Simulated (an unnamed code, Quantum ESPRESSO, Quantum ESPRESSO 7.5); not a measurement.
## 1T-TaSSe, 1 layer: response to a perpendicular field

How does 1T-TaSSe, 1 layer respond to a gate-like field without added charge?

Program: Quantum ESPRESSO 7.5. Level of theory: plane-wave DFT, PBE, GBRV ultrasoft pseudopotentials (geometry and cross-check by the unnamed code with PAW datasets; geometry under PBE). Results are calculated unless marked as measured.

### Step 1. The starting structure

The cell holds 3 atoms: 1 Se, 1 Ta and 1 S. Its edges and angles: a = 3.405 Å, b = 3.405 Å, c = 20.625 Å, α = 90.0°, β = 90.0°, γ = 120.0°. It derives from TaSSe. Vacuum lies along c.

Structure file:

```cif
data_structure
_symmetry_space_group_name_H-M 'P 1'
_symmetry_Int_Tables_number 1
_cell_length_a 3.4050
_cell_length_b 3.4050
_cell_length_c 20.6245
_cell_angle_alpha 90.000
_cell_angle_beta 90.000
_cell_angle_gamma 120.000
_cell_volume 207.09
loop_
_atom_site_label
_atom_site_type_symbol
_atom_site_fract_x
_atom_site_fract_y
_atom_site_fract_z
_atom_site_occupancy
Se1 Se 0.66667 0.33333 0.41213 1
Ta2 Ta 0.00000 0.00000 0.50537 1
S3 S 0.33333 0.66667 0.58787 1
```

This sheet is a model structure: its symmetry is held, and its stability is not tested here.

This run has no spin polarisation although its electron count is odd. A spin-polarised state was not tried and may lie lower.

### Step 2. Relaxation with the unnamed code

The geometry comes first, from a plane-wave PAW code, so that the later runs on this slab share one structure.

Input file input.yaml:

```yaml
crystal:
  lattice:
    - [3.405, 0.0, 0.0]
    - [-1.7025, 2.9488164999, 0.0]
    - [0.0, 0.0, 20.6245384144]
  atoms:
    - { symbol: Se, position: [0.6666666667, 0.3333333333, 0.4121304356] }
    - { symbol: Ta, position: [0.0, 0.0, 0.5053675747] }
    - { symbol: S, position: [0.3333333333, 0.6666666667, 0.5878695644] }
kpoints:
  mp_grid: { grid: [12, 12, 1] }
hamiltonian:
  xc: pbe
scf:
  occupations: { method: fermi_dirac, width: 0.05 }
  convergence: { dr2_threshold: 1.0e-08 }
efield:
  axis: 3
  dipole_correction: true
  ramp_position: 0.97
  ramp_width: 0.04
relax:
  f_tol: 0.01
  cell: { fix: [c, alpha, beta] }
output:
  write_potential: true
  write_density: true
  volumetric_format: npy
```

Started as:

```console
$ dft run input.yaml --threads 4 --pin off --max-ram 8192MiB --backend cpu --events-out ev --progress --plain --runs-dir out
```

Numbers of over 12 decimals in the logs are rounded to 6 here.

The program printed:

```text
Warning: relax.cell: scf.convergence.dr2_threshold = 1e-8 eV is looser than the 3e-10 eV advised for a relaxation that steers and ends on the stress (1e-10 eV for each atom of the cell: 3). What an SCF threshold leaves in a stress goes as its square root, and in the free energy as the threshold itself, and one threshold admits the most on a small cell: [figures from the program's tests cut] Set scf.convergence.dr2_threshold to 3e-10 eV or tighter. The threshold is an SCF's pass mark: one that does not reach it within its budget of iterations ends unconverged, or closes short of it on a stop that the run arms, and scf.convergence.dr2_threshold's page says what that costs each kind of run
Engine: dft, aarch64-unknown-linux-gnu
Pseudopotentials: kind: paw
Pseudopotential: Se, paw, valence charge 16, recommended cutoff 420 eV (normal), Se.paw
Pseudopotential: Ta, paw, valence charge 13, recommended cutoff 420 eV (normal), Ta.paw
Pseudopotential: S, paw, valence charge 6, recommended cutoff 420 eV (normal), S.paw
Functional definition: PBE
  parameter kappa = 0.804
  parameter beta = 0.066725
  exchange = pbe_x(kappa = kappa, mu = beta*pi^2/3)
  correlation = pbe_c(beta = beta)
Crystal: 3 atoms, lattice volume = 207.085 Å³
Basis set: ecut = 420 eV, 4077 PW (Γ), exchange–correlation on 48×48×288 points (8 copies of the dense FFT grid, shifted against one another)
Bands: 22, of which v1, the nominal top of the filled ones, is band 18 counted from 1 (17 counted from 0)
Symmetry: 6 space group operations
Space group: P3m1 (ITA 156), of the structure as read, at distance tolerance 5.9e-5 Å
k-points: 19 of 144 (time reversal used)
Non-local potential: Se, projectors of the file, l = 0: 2, l = 1: 2, l = 2: 3, l = 3: 1
Non-local potential: Ta, projectors of the file, l = 0: 3, l = 1: 2, l = 2: 2, l = 3: 1
Non-local potential: S, projectors of the file, l = 0: 2, l = 1: 2, l = 2: 2
PAW form: soft (Blöchl's): semilocal exchange-correlation on the pseudo side does not see the compensation charge
PAW one-centre angular grid: Se, 590 points (default); XC on 64 Gauss nodes
PAW one-centre angular grid: Ta, 590 points (default); XC on 64 Gauss nodes
PAW one-centre angular grid: S, 110 points (default); XC on 64 Gauss nodes
Initial density: superposition of atomic densities (neutral atoms: chi_scale 0, normalization atom), corrected by the library's trained network
Initial wavefunctions: pseudopotential atomic-orbital guess
Functional: x = pbe(κ = 0.804, μ = 0.219515), c = pbe(β = 0.066725)
SCF iter   1: F=—  HF=-16305.602340 eV  |F-HF|=—  |Δ(HF+E_count)|=         —  Δρ=2.72e-3  dr2=1.18e-1  ethr=1.77e-3  p=-0.056 e·Å  D=-4.92e-2 V/Å  ΔV_dip=1.01 eV  dr2_dipole=2.70e-2  V_vac-E_F(+/−)=5.58/4.57 eV  ⟨swp⟩=8.4  Hψ=2201  notcnv=0
efield: sawtooth ramp at fractional position 0.9700 (set: `efield.ramp_position`, or a place that a band, a saddle search or an elastic batch's reference lends), width 0.0400; the density the first Hamiltonian is built on has a dipole p = -0.056 e·Å; the dipole correction subtracts the counter field D = -4.92e-2 V/Å, which shifts the + side's vacuum level by +1.01 eV against the − side's; the planar-averaged density in the ramp window peaks in size at 2.4e-5 e/Å³
preconditioner: auto → LDOS  [metal: Δε(μ)=0.106 eV  Ē_g=7.776 eV  σ=0.050 eV  W_gap=0.43  n_scr=12 (ndim 8)  ℏωp=10.6 eV  f_vac=0.655  D(μ)=2.47/eV (n_scr^D=8)  β→1.0]
SCF iter   2: F=—  HF=-16305.596010 eV  |F-HF|=—  |Δ(HF+E_count)|=   6.33e-3  Δρ=1.48e-3  dr2=1.06e-2  ethr=3.36e-4  p=-0.039 e·Å  D=-3.42e-2 V/Å  ΔV_dip=0.71 eV  dr2_dipole=5.69e-5  V_vac-E_F(+/−)=5.43/4.72 eV  ⟨swp⟩=2.1  Hψ=685  notcnv=0
SCF iter   3: F=—  HF=-16305.595157 eV  |F-HF|=—  |Δ(HF+E_count)|=   8.53e-4  Δρ=3.57e-4  dr2=1.97e-3  ethr=3.04e-5  p=-0.037 e·Å  D=-3.23e-2 V/Å  ΔV_dip=0.67 eV  dr2_dipole=5.90e-4  V_vac-E_F(+/−)=5.38/4.71 eV  ⟨swp⟩=2.0  Hψ=630  notcnv=0
SCF iter   4: F=—  HF=-16305.595036 eV  |F-HF|=—  |Δ(HF+E_count)|=   1.21e-4  Δρ=1.22e-4  dr2=1.72e-4  ethr=5.63e-6  p=-0.034 e·Å  D=-2.98e-2 V/Å  ΔV_dip=0.62 eV  dr2_dipole=5.41e-5  V_vac-E_F(+/−)=5.36/4.74 eV  ⟨swp⟩=2.0  Hψ=479  notcnv=0
SCF iter   5: F=—  HF=-16305.595030 eV  |F-HF|=—  |Δ(HF+E_count)|=   5.79e-6  Δρ=3.57e-5  dr2=1.22e-5  ethr=4.92e-7  p=-0.033 e·Å  D=-2.89e-2 V/Å  ΔV_dip=0.60 eV  dr2_dipole=4.08e-6  V_vac-E_F(+/−)=5.34/4.75 eV  ⟨swp⟩=2.1  Hψ=565  notcnv=0
SCF iter   6: F=—  HF=-16305.594982 eV  |F-HF|=—  |Δ(HF+E_count)|=   4.82e-5  Δρ=1.27e-5  dr2=6.75e-7  ethr=3.50e-8  p=-0.033 e·Å  D=-2.85e-2 V/Å  ΔV_dip=0.59 eV  dr2_dipole=5.63e-8  V_vac-E_F(+/−)=5.34/4.75 eV  ⟨swp⟩=2.1  Hψ=542  notcnv=0
SCF iter   7: F=—  HF=-16305.594970 eV  |F-HF|=—  |Δ(HF+E_count)|=   1.26e-5  Δρ=3.88e-6  dr2=5.98e-8  ethr=1.93e-9  p=-0.033 e·Å  D=-2.84e-2 V/Å  ΔV_dip=0.59 eV  dr2_dipole=7.96e-9  V_vac-E_F(+/−)=5.34/4.75 eV  ⟨swp⟩=2.1  Hψ=625  notcnv=0
SCF iter   8: F=-16305.594970 eV  HF=-16305.594970 eV  |F-HF|=1.72e-8  |Δ(HF+E_count)|=   1.14e-7  Δρ=1.18e-6  dr2=4.43e-9  ethr=2.86e-11  p=-0.032 e·Å  D=-2.84e-2 V/Å  ΔV_dip=0.59 eV  dr2_dipole=7.40e-11  V_vac-E_F(+/−)=5.34/4.75 eV  ⟨swp⟩=10.0  Hψ=2848  notcnv=0
SCF 1 converged in 8 iterations: F = -16305.594970 eV  dr2 = 4.43e-9
  greatest PAW one-centre occupation: 1.000 electrons in one spin orbital (limit 2), on the Se atom at site 0 (counted from 0), in its partial waves of l = 2
relax step   1: F+E_penalty+E_count = -16305.59496986 eV  Δ(F+E_penalty+E_count) = +0.000e0 eV  max|allowed force component| = 2.370e0 eV/Å  Δτ_max = 0.0000 Å  P = -3.594 GPa  Ω = 207.085 Å³  fix = [c, alpha, beta]  reactions: c -6.641 GPa  (8 SCF iters, accepted)
Crystal: 3 atoms, lattice volume = 205.535 Å³
Basis set: ecut = 420 eV, 4041 PW (Γ), exchange–correlation on 48×48×288 points (8 copies of the dense FFT grid, shifted against one another)
Initial density: handed on by an earlier stage of this run
Initial wavefunctions: those handed on with the density
iter 1 solved again at ethr=8.00e-4 eV; its pass at ethr=3.10e-3 eV (dr2=2.80e-1 eV) is discarded
SCF iter   1: F=—  HF=-16306.161032 eV  |F-HF|=—  |Δ(HF+E_count)|=         —  Δρ=6.93e-3  dr2=2.88e-1  ethr=8.00e-4  p=-0.032 e·Å  D=-2.84e-2 V/Å  ΔV_dip=0.59 eV  dr2_dipole=1.60e-7  V_vac-E_F(+/−)=5.36/4.77 eV  ⟨swp⟩=1.2  Hψ=2576  notcnv=0
[...]
SCF iter   3: F=—  HF=-16306.136621 eV  |F-HF|=—  |Δ(HF+E_count)|=   5.19e-4  Δρ=1.37e-4  dr2=1.23e-4  ethr=1.03e-5  p=-0.024 e·Å  D=-2.00e-2 V/Å  ΔV_dip=0.41 eV  dr2_dipole=1.05e-5  V_vac-E_F(+/−)=5.00/4.59 eV  ⟨swp⟩=2.0  Hψ=585  notcnv=0
SCF iter   4: F=—  HF=-16306.136630 eV  |F-HF|=—  |Δ(HF+E_count)|=   9.09e-6  Δρ=3.91e-5  dr2=3.14e-6  ethr=3.50e-7  p=-0.023 e·Å  D=-1.97e-2 V/Å  ΔV_dip=0.41 eV  dr2_dipole=1.23e-7  V_vac-E_F(+/−)=5.01/4.60 eV  ⟨swp⟩=2.0  Hψ=635  notcnv=0
SCF iter   5: F=—  HF=-16306.136613 eV  |F-HF|=—  |Δ(HF+E_count)|=   1.70e-5  Δρ=1.18e-5  dr2=3.49e-7  ethr=8.96e-9  p=-0.023 e·Å  D=-1.97e-2 V/Å  ΔV_dip=0.41 eV  dr2_dipole=1.25e-8  V_vac-E_F(+/−)=5.01/4.60 eV  ⟨swp⟩=2.2  Hψ=751  notcnv=0
SCF iter   6: F=—  HF=-16306.136613 eV  |F-HF|=—  |Δ(HF+E_count)|=   5.42e-8  Δρ=3.04e-6  dr2=1.96e-8  ethr=9.96e-10  p=-0.023 e·Å  D=-1.97e-2 V/Å  ΔV_dip=0.41 eV  dr2_dipole=1.93e-10  V_vac-E_F(+/−)=5.01/4.60 eV  ⟨swp⟩=2.0  Hψ=734  notcnv=0
SCF iter   7: F=-16306.136613 eV  HF=-16306.136613 eV  |F-HF|=1.16e-8  |Δ(HF+E_count)|=   1.68e-8  Δρ=1.02e-6  dr2=2.40e-9  ethr=2.86e-11  p=-0.023 e·Å  D=-1.97e-2 V/Å  ΔV_dip=0.41 eV  dr2_dipole=1.58e-10  V_vac-E_F(+/−)=5.01/4.60 eV  ⟨swp⟩=9.9  Hψ=2796  notcnv=0
SCF 3 converged in 7 iterations: F = -16306.136613 eV  dr2 = 2.40e-9
relax step   3: F+E_penalty+E_count = -16306.13661330 eV  Δ(F+E_penalty+E_count) = -1.852e-2 eV  max|allowed force component| = 5.495e-2 eV/Å  Δτ_max = 0.0457 Å  P = -0.054 GPa  Ω = 212.932 Å³  energy of the carried Pulay correction = -2.378e-4 eV  fix = [c, alpha, beta]  reactions: c +0.084 GPa  (7 SCF iters, accepted)
[...]
relax step   4: F+E_penalty+E_count = -16306.13746059 eV  Δ(F+E_penalty+E_count) = -8.473e-4 eV  max|allowed force component| = 2.112e-3 eV/Å  Δτ_max = 0.0075 Å  P = -0.011 GPa  Ω = 211.686 Å³  energy of the carried Pulay correction = -1.877e-4 eV  fix = [c, alpha, beta]  reactions: c -0.006 GPa  (5 SCF iters, accepted)
Initial wavefunctions: pseudopotential atomic-orbital guess (no wavefunctions were taken with the density)
iter 1 solved again at ethr=1.11e-7 eV; its pass at ethr=3.10e-3 eV (dr2=3.87e-5 eV) is discarded
SCF iter   1: F=—  HF=-16306.132957 eV  |F-HF|=—  |Δ(HF+E_count)|=         —  Δρ=2.09e-4  dr2=2.13e-6  ethr=1.11e-7  p=-0.023 e·Å  D=-1.98e-2 V/Å  ΔV_dip=0.41 eV  dr2_dipole=1.35e-8  V_vac-E_F(+/−)=5.01/4.60 eV  ⟨swp⟩=4.2  Hψ=3565  notcnv=0
efield: sawtooth ramp at fractional position 0.9700 (set: `efield.ramp_position`, or a place that a band, a saddle search or an elastic batch's reference lends), width 0.0400; the density the first Hamiltonian is built on has a dipole p = -0.023 e·Å; the dipole correction subtracts the counter field D = -1.98e-2 V/Å, which shifts the + side's vacuum level by +0.41 eV against the − side's; the planar-averaged density in the ramp window peaks in size at 1.0e-5 e/Å³
preconditioner: auto → LDOS  [metal: Δε(μ)=0.084 eV  Ē_g=8.379 eV  σ=0.050 eV  W_gap=0.36  n_scr=12 (ndim 8)  ℏωp=10.5 eV  f_vac=0.678  D(μ)=1.69/eV (n_scr^D=6)  β→1.0]
SCF iter   2: F=—  HF=-16306.137695 eV  |F-HF|=—  |Δ(HF+E_count)|=   4.74e-3  Δρ=5.18e-6  dr2=2.13e-7  ethr=6.09e-9  p=-0.023 e·Å  D=-1.97e-2 V/Å  ΔV_dip=0.41 eV  dr2_dipole=1.49e-8  V_vac-E_F(+/−)=5.01/4.60 eV  ⟨swp⟩=3.3  Hψ=742  notcnv=0
SCF iter   3: F=—  HF=-16306.137692 eV  |F-HF|=—  |Δ(HF+E_count)|=   2.29e-6  Δρ=2.56e-6  dr2=1.53e-8  ethr=6.10e-10  p=-0.023 e·Å  D=-1.98e-2 V/Å  ΔV_dip=0.41 eV  dr2_dipole=8.71e-10  V_vac-E_F(+/−)=5.01/4.60 eV  ⟨swp⟩=2.2  Hψ=720  notcnv=0
SCF iter   4: F=-16306.137694 eV  HF=-16306.137694 eV  |F-HF|=4.20e-8  |Δ(HF+E_count)|=   2.15e-6  Δρ=1.25e-6  dr2=7.40e-9  ethr=2.86e-11  p=-0.023 e·Å  D=-1.98e-2 V/Å  ΔV_dip=0.41 eV  dr2_dipole=4.27e-10  V_vac-E_F(+/−)=5.01/4.60 eV  ⟨swp⟩=12.8  Hψ=3296  notcnv=0
SCF 5 converged in 4 iterations: F = -16306.137694 eV  dr2 = 7.40e-9
relax step   5: F+E_penalty+E_count = -16306.13769444 eV  Δ(F+E_penalty+E_count) = -2.339e-4 eV  max|allowed force component| = 2.181e-3 eV/Å  Δτ_max = 0.0000 Å  P = -0.008 GPa  Ω = 211.686 Å³  fix = [c, alpha, beta]  reactions: c -0.004 GPa  stress off target by 1.07e-2 GPa on what of the cell is left free  SCF on the basis re-selected at this cell (its energy is not comparable with the rows above)  (4 SCF iters)
basis re-selected at this cell: Δ(F+E_penalty+E_count) = -2.339e-4 eV, ΔP = +0.002 GPa vs the last step (what re-selecting the basis moved, of the pressure what is left beyond the Pulay correction that the steps carried, after the strain that the cell walked since its last selection, with what the two solves' SCF thresholds leave and, on support functions, any second-order correction that the steps lacked; it is no m [...]
WARN: The input density's exchange-correlation potential varies sharply where the density is thin. Do not read a vacuum level from v_tot or v_xc, or from such a field of the output density. On a cell that repeats whose density bears no net charge and no dipole along the vacuum's axis use v_es (v_loc + v_h of the components); under efield.dipole_correction with no amplitude use v_es + v_field, which holds any external [...]
SCF converged after 4 iterations
Free energy (F): -16306.137694 eV
Harris-Foulkes:  -16306.137694 eV  (|F-HF|=4.20e-8)
Internal energy: -16306.123616 eV  (E = F + TS)
E sigma→0 (E₀):  -16306.130655 eV
Entropy (-TS):   -0.014079 eV (-4.693 meV/atom)
Fermi energy:    -0.106262 eV
Dipole field:    D = -0.019784 V/Å  (p = -0.023145 e·Å, saw-weighted, corrected)
Work function:   Φ+ = 5.0070 eV   Φ− = 4.5990 eV
Levels:          The Fermi level and band energies are counted from a zero that moves with the ramp; work functions are not
--- Per-component energies (eV) ---
  E_band       = -931.955365
  E_kinetic    = 590.389554
  E_local      = -25985.656320  (includes V_loc(G=0)·N_el)
  E_nonlocal   = -553.349086
  E_hartree    = 12652.557956
  E_xc         = -419.777100
  E_vxc        = -389.613644  (∫ρ·V_xc dr)
  E_paw        = -10907.942563  (= ΣΔE_a)
  E_vpaw       = 101.305150  (= ΣTr[D̂ρ^β])
  E_aug_tail   = -0.000423  (compensation charges beyond the density's cutoff)
  E_efield     = 0.000229  (sawtooth field / dipole correction)
  E_vefield    = -0.142757  (∫n·V_field dr)
  E_ewald      = 8317.654138
  E_smearing   = -0.014079  (= −TS)
  E_closure    = 0.000000  (closes the sum)
  Σ components = -16306.137694   (vs F -16306.137694, Δ=0.00e0)
--- Forces (eV/Å), atoms counted from 1 ---
  atom   1  Se     0.00000000     0.00000000     0.00217122
  atom   2  Ta     0.00000000    -0.00000000    -0.00113468
  atom   3  S      0.00000000    -0.00000000    -0.00106559
  max |Σ_I F_I| component: 2.91e-5 eV/Å
--- Stress (GPa, compression-positive) ---
       -0.010653       0.000000       0.000000
        0.000000      -0.010653      -0.000000
        0.000000      -0.000000      -0.004049
  P = ⅓ Tr σ = -0.0085 GPa (-0.085 kbar)
--- Band table (eV; the first three rows and the last of 19) ---
  k-point 0: bands = [... 14 lower, -2.7223, -0.5155, -0.5155, -0.0190, -0.0190, 0.2056, 3.7647, 3.7889]
  k-point 1: bands = [... 14 lower, -2.4603, -1.4067, -0.9851, 0.0107, 0.4667, 0.5851, 3.3691, 3.7454]
  k-point 2: bands = [... 14 lower, -2.7789, -2.1352, -1.5074, -0.2354, 1.0012, 1.0290, 2.9663, 3.7150]
  k-point 18: bands = [... 14 lower, -3.6472, -3.5764, -3.5446, 1.1534, 1.3304, 1.3714, 3.9157, 4.0775]
--- Relaxed structure (4 steps of the walk, 4 accepted, 1 SCFs on fresh bases) ---
  F+E_penalty+E_count = -16306.13769444 eV   max|allowed force component| = 2.181e-3 eV/Å   (the final SCF, on the basis selected at the relaxed cell)
  cell:  # Å, volume = 211.6859 Å³
    - [3.442615, 0.0, 0]
    - [-1.721308, 2.981392, 0]
    - [0, 0, 20.6245384144]
  atoms:
    - { symbol: Se, position: [0.666667, 0.333333, 0.423086] }
    - { symbol: Ta, position: [-1.7917394323492914e-19, 0, 0.505137] }
    - { symbol: S, position: [0.333333, 0.666667, 0.577145] }
```

Elapsed: 13 s, on 4 threads of Arm Neoverse V1, shared host; peak memory 0.53 GiB.

Step by step:

```
step  energy less that of the first step (eV)  largest force component (eV/Å)  pressure (GPa)  volume (Å³)
   1                                   0.0000                          2.3703           -3.59       207.09
   2                                  -0.5231                          0.3539            0.27       205.54
   3                                  -0.5416                          0.0550           -0.05       212.93
   4                                  -0.5425                          0.0021           -0.01       211.69
  5*                                  -0.5427                          0.0022           -0.01       211.69
```

Relaxation steps marked * repeat the geometry before them on a plane-wave basis chosen anew for their cell, so energy and pressure can jump there.

```
cell as run  before  after  change
      a (Å)   3.405  3.443  +1.1 %
      b (Å)   3.405  3.443  +1.1 %
```

The atoms that moved most (Å, along periodic axes as changes of fractional coordinates times the final cell, across vacuum about the mean position):

```
atom     dx     dy      dz  length
 Se1  0.000  0.000   0.226   0.226
  S3  0.000  0.000  -0.221   0.221
```

The relaxed structure:

```cif
data_structure
_symmetry_space_group_name_H-M 'P 1'
_symmetry_Int_Tables_number 1
_cell_length_a 3.4426
_cell_length_b 3.4426
_cell_length_c 20.6245
_cell_angle_alpha 90.000
_cell_angle_beta 90.000
_cell_angle_gamma 120.000
_cell_volume 211.69
loop_
_atom_site_label
_atom_site_type_symbol
_atom_site_fract_x
_atom_site_fract_y
_atom_site_fract_z
_atom_site_occupancy
Se1 Se 0.66667 0.33333 0.42309 1
Ta2 Ta 0.00000 0.00000 0.50514 1
S3 S 0.33333 0.66667 0.57714 1
```

Numbers from this step:

- free energy: -16306.1377 eV
- energy at zero smearing: -16306.1307 eV
- smearing term TS: 0.01408 eV
- Fermi energy: -0.1063 eV
- symmetry operations: 6
- work function of the upper face: 5.007 eV
- work function of the lower face: 4.599 eV
- dipole along the normal: -0.02314 e·Å

(Continued in part 2 of 6.)

[Logs are printed without paths, hosts, clocks, repeated set-up lines and the standing remarks that a program may print on its own settings, such as how far it seeks lower states.]

[Hosts, paths, dates, database ids (printed as entryN), source tags and the programs' standing remarks are cut or masked in the printed files.]

[Maps of the electrostatic potential energy from the unnamed code leave out the sawtooth potential of an applied field or a dipole correction, so their vacuum need not be flat; planar profiles and work functions include it.]
